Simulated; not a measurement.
# Calculated records

**Ta in Ag(111), 2x2: scattering by a point defect**

The cell holds 44 atoms: 43 Ag and 1 Ta. Its edges and angles: a = 5.779 Å, b = 5.779 Å, c = 26.004 Å, α = 86.8°, β = 93.2°, γ = 120.0°. It derives from Ag. Regions: lead, 24 atoms (24 Ag); scattering region, 20 atoms (19 Ag and 1 Ta). The structure is stacked along c, and the current runs across the ab planes.

| Property | Result |
| --- | --- |
| method | plane-wave DFT, PBE, PAW files; ballistic transport by layer matching (Landauer), zero bias; PAW set soft_1 (and 1 further level or step) |
| program | unnamed code |
| settings of one run | cutoff 420 eV, 4×4×1 k-mesh, Fermi-Dirac occupations, smearing width 0.1 eV, face Ag(111), defect Ta, site substitutional, lateral cell 2x2, PAW set soft 1 |
| cost | 2 runs, 3.7 min in all on 4 threads of Intel Xeon Platinum 8375C at 2.90GHz (Ice Lake), shared host (the runs of this entry) |
| notes | Spin-orbit coupling is left out, which matters for Ta. |
| share of channels that pass, rigid | 0.358 |
| area resistance, rigid | 2.09 fΩ m² |
| resistivity per at.% from the area resistance, times 3/4, rigid | 26.6 µΩ cm |

The plane of defects adds 2.1 fΩ m². Scaled to one atomic per cent that is 35 µΩ cm as it stands and 27 with the factor 3/4 for isotropic scattering on a spherical Fermi surface; with the reflection in place of the resistance taken as linear in the density it would be 9.5. These are rough estimates of the dilute value, not bounds. One Ta in each 2x2 cell reflects 64 % of the lead's channels.

### How much does W in Mo(100), 2x2 scatter?

The cell holds 72 atoms: 71 Mo and 1 W. Cell: a = 6.294 Å, b = 6.294 Å, c = 28.323 Å, α = 90.0°, β = 90.0°, γ = 90.0°. It derives from Mo. Regions: lead, 40 atoms (40 Mo); scattering region, 32 atoms (31 Mo and 1 W). The structure is stacked along c, and the current runs across the ab planes.

| Property | Result |
| --- | --- |
| method | plane-wave DFT, PBE, PAW files; relaxation with the lead's layers held; PAW set soft_1 (and 2 further levels or steps) |
| program | unnamed code |
| settings of one run | cutoff 420 eV, 4×4×1 k-mesh, Fermi-Dirac occupations, smearing width 0.1 eV, face Mo(100), defect W, site substitutional, lateral cell 2x2, PAW set soft 1 |
| cost | 3 runs, 11 min in all on 4 threads of Intel Xeon Platinum 8375C at 2.90GHz (Ice Lake), shared host (the runs of this entry) |
| notes | The program’s warnings: slots ram shed and symmetry narrowed by constraints. Spin-orbit coupling is left out, which matters for W. |
| share of channels that pass, rigid | 0.993 |
| area resistance, rigid | 0.00533 fΩ m² |
| resistivity per at.% from the area resistance, times 3/4, rigid | 0.102 µΩ cm |
| share of channels that pass, relaxed | 0.993 |
| area resistance, relaxed | 0.00533 fΩ m² |
| resistivity per at.% from the area resistance, times 3/4, relaxed | 0.102 µΩ cm |

The plane of defects adds 0.0053 fΩ m². Scaled to one atomic per cent that is 0.14 µΩ cm as it stands and 0.10 with the factor 3/4 for isotropic scattering on a spherical Fermi surface. These are rough estimates of the dilute value, not bounds. One W in each 2x2 cell reflects 0.68 % of the lead's channels.

[Hosts, paths, dates, database ids (printed as entryN), source tags and the programs' standing remarks are cut or masked in the printed files.]
